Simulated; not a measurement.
# Local environments in twisted Zr2CO2 MXene bilayer, 38.21° (70 atoms)

The cell holds 70 atoms: 14 C, 28 Zr and 28 O. Cell: a = 8.757 Å, b = 8.757 Å, c = 28.150 Å, α = 90.0°, β = 90.0°, γ = 120.0°. It derives from Zr2CO2 (Zr2CO2 MXene). Zr2CO2 MXene (a = 3.31 Å) under Zr2CO2 MXene (a = 3.31 Å), bilayer, commensurate cell of 7 unit cells a layer, twist 38.21 deg; facing planes 2.95 Å apart; 16 Å of vacuum; layers as built, displaced by a Gaussian of 0.01 Å. Regions: layer 1, 35 atoms (7 C, 14 Zr and 14 O); layer 2, 35 atoms (7 C, 14 Zr and 14 O). Vacuum lies along c.

Computed with an electronic-structure code: Kohn-Sham DFT, PBE+D3(BJ), PAW (set soft_2), plane waves; cutoff 420 eV, k-mesh 3×3×1, fixed occupations. Geometry: the geometry as built.

The whole cell was solved; only parts of it are printed.

The surroundings of Zr58, which bears the longest force, nearest first, numbered as they follow in the input and with coordinates relative to it.

```csv
atom,x,y,z,distance (Å),bonds,Löwdin charge (e),Fx,Fy,Fz (eV/Å)
Zr58,0.00,0.00,0.00,0.00,6,1.16,0.27,-0.30,-0.91
O55,1.24,1.44,-0.95,2.12,3,-0.63,0.11,0.09,0.34
O70,-1.88,0.34,-0.94,2.13,3,-0.63,0.03,0.00,0.20
O60,0.64,-1.81,-0.95,2.15,3,-0.64,-0.17,0.03,0.39
C66,-0.63,1.80,1.36,2.34,6,-0.90,0.06,-0.04,-0.12
C56,1.89,-0.34,1.36,2.35,6,-0.90,-0.11,-0.22,0.05
C36,-1.24,-1.45,1.37,2.35,6,-0.90,-0.13,0.03,-0.10
Zr68,-2.47,2.16,-0.01,3.28,6,1.16,-0.54,-0.05,-0.59
Zr53,0.63,3.24,-0.02,3.30,6,1.16,0.16,-0.03,-0.69
Zr38,-3.13,-1.09,-0.01,3.31,6,1.16,-0.02,-0.04,-0.76
Zr43,3.13,1.07,-0.01,3.31,6,1.16,-0.08,-0.07,-0.76
Zr67,-1.88,0.33,2.72,3.32,6,1.16,-0.03,0.36,0.87
Zr48,2.52,-2.18,-0.01,3.33,6,1.16,-0.43,0.09,-0.64
Zr52,1.25,1.44,2.73,3.33,6,1.17,0.04,-0.14,0.63
Zr63,-0.63,-3.27,-0.02,3.33,6,1.16,0.42,0.21,-0.70
Zr57,0.62,-1.82,2.74,3.34,6,1.17,0.15,-0.15,0.56
O59,0.00,-0.01,3.66,3.66,3,-0.63,0.02,0.02,-0.20
O50,-1.24,3.58,-0.93,3.91,3,-0.62,0.05,0.19,0.03
O45,3.74,-0.74,-0.95,3.93,3,-0.63,0.15,0.11,0.29
O40,-2.49,-2.91,-0.94,3.94,3,-0.63,-0.08,0.13,0.14
C41,-3.74,0.71,1.35,4.04,6,-0.90,-0.08,-0.06,-0.03
C51,2.50,2.89,1.37,4.06,6,-0.90,-0.06,-0.14,-0.20
C61,1.25,-3.62,1.37,4.07,6,-0.90,0.14,0.08,-0.16
```

The column of bonds counts only the pairs O-Zr within 2.82 Å, Zr-C within 2.81 Å; other neighbours, such as metal atoms beside each other in a compound, aren't counted, and periodic images can show an atom twice.

The surroundings of Zr3, picked at random, nearest first, numbered as they follow in the input and with coordinates relative to it.

```csv
atom,x,y,z,distance (Å),bonds,Löwdin charge (e),Fx,Fy,Fz (eV/Å)
Zr3,0.00,0.00,0.00,0.00,6,1.17,0.10,-0.06,-0.58
O5,-1.25,1.44,-0.93,2.12,3,-0.63,0.08,0.04,0.30
O35,-0.60,-1.81,-0.93,2.12,3,-0.63,-0.10,0.07,0.15
O15,1.89,0.36,-0.92,2.13,3,-0.63,-0.06,-0.01,0.15
C16,0.62,1.79,1.37,2.34,6,-0.90,0.20,0.07,-0.03
C1,-1.86,-0.38,1.38,2.35,6,-0.91,-0.06,0.15,-0.01
C11,1.26,-1.45,1.38,2.37,6,-0.90,-0.06,0.03,-0.04
Zr8,-0.60,3.24,0.02,3.29,6,1.16,-0.22,0.29,-0.92
Zr23,-2.48,-2.18,0.00,3.30,6,1.17,-0.31,0.02,-0.58
Zr28,-3.12,1.08,0.02,3.30,6,1.17,0.02,-0.12,-0.82
Zr33,0.63,-3.25,0.01,3.31,6,1.16,0.19,-0.14,-0.74
Zr18,2.52,2.15,0.03,3.31,6,1.16,-0.07,0.30,-0.90
Zr13,3.14,-1.10,0.00,3.32,6,1.17,0.05,-0.11,-0.73
Zr2,-1.23,1.43,2.75,3.33,6,1.16,-0.26,0.06,0.77
Zr12,1.87,0.36,2.75,3.34,6,1.16,0.27,-0.21,0.89
Zr32,-0.63,-1.81,2.75,3.35,6,1.16,0.12,0.00,0.59
O4,0.01,-0.01,3.69,3.69,3,-0.63,-0.05,0.05,-0.25
O25,-3.74,-0.72,-0.94,3.93,3,-0.64,0.03,0.00,0.38
O10,2.49,-2.89,-0.94,3.93,3,-0.64,0.17,-0.05,0.46
O20,1.25,3.63,-0.93,3.95,3,-0.64,0.10,-0.32,0.27
C26,3.76,0.71,1.37,4.06,6,-0.90,0.02,0.16,0.13
C6,-2.50,2.90,1.38,4.07,6,-0.90,-0.04,-0.23,0.00
C31,-1.25,-3.62,1.37,4.07,6,-0.90,0.08,-0.01,0.08
```

The column of bonds counts only the pairs O-Zr within 2.82 Å, Zr-C within 2.81 Å; other neighbours, such as metal atoms beside each other in a compound, aren't counted, and periodic images can show an atom twice.

Length of the force by element:

```csv
element,coordination,atoms,mean length of the force (eV/Å),spread,least,most
C,all,14,0.180,0.0553,0.0773,0.255
O,all,28,0.286,0.104,0.131,0.522
Zr,all,28,0.789,0.118,0.593,0.993
```

Löwdin charges by element (they lack the spilled electrons, 0.032 e an atom on average):

```csv
element,coordination,atoms,mean charge (e),spread,least,most
C,all,14,-0.9,0.0027,-0.905,-0.895
O,all,28,-0.632,0.0047,-0.643,-0.622
Zr,all,28,1.16,0.0051,1.15,1.17
```

 The Löwdin charges lack the electrons that the projection spills, 0.032 e an atom on average.

The run (SCF and DOS, PBE+D3(BJ), Zr2CO2, 70 atoms, k-mesh 3×3×1, cutoff 420 eV) took 9 min on 4 threads of Arm Neoverse V1, shared host.

[Logs are printed without paths, hosts, clocks, repeated set-up lines and the standing remarks that a program may print on its own settings, such as how far it seeks lower states.]

[Hosts, paths, dates, database ids (printed as entryN), source tags and the programs' standing remarks are cut or masked in the printed files.]
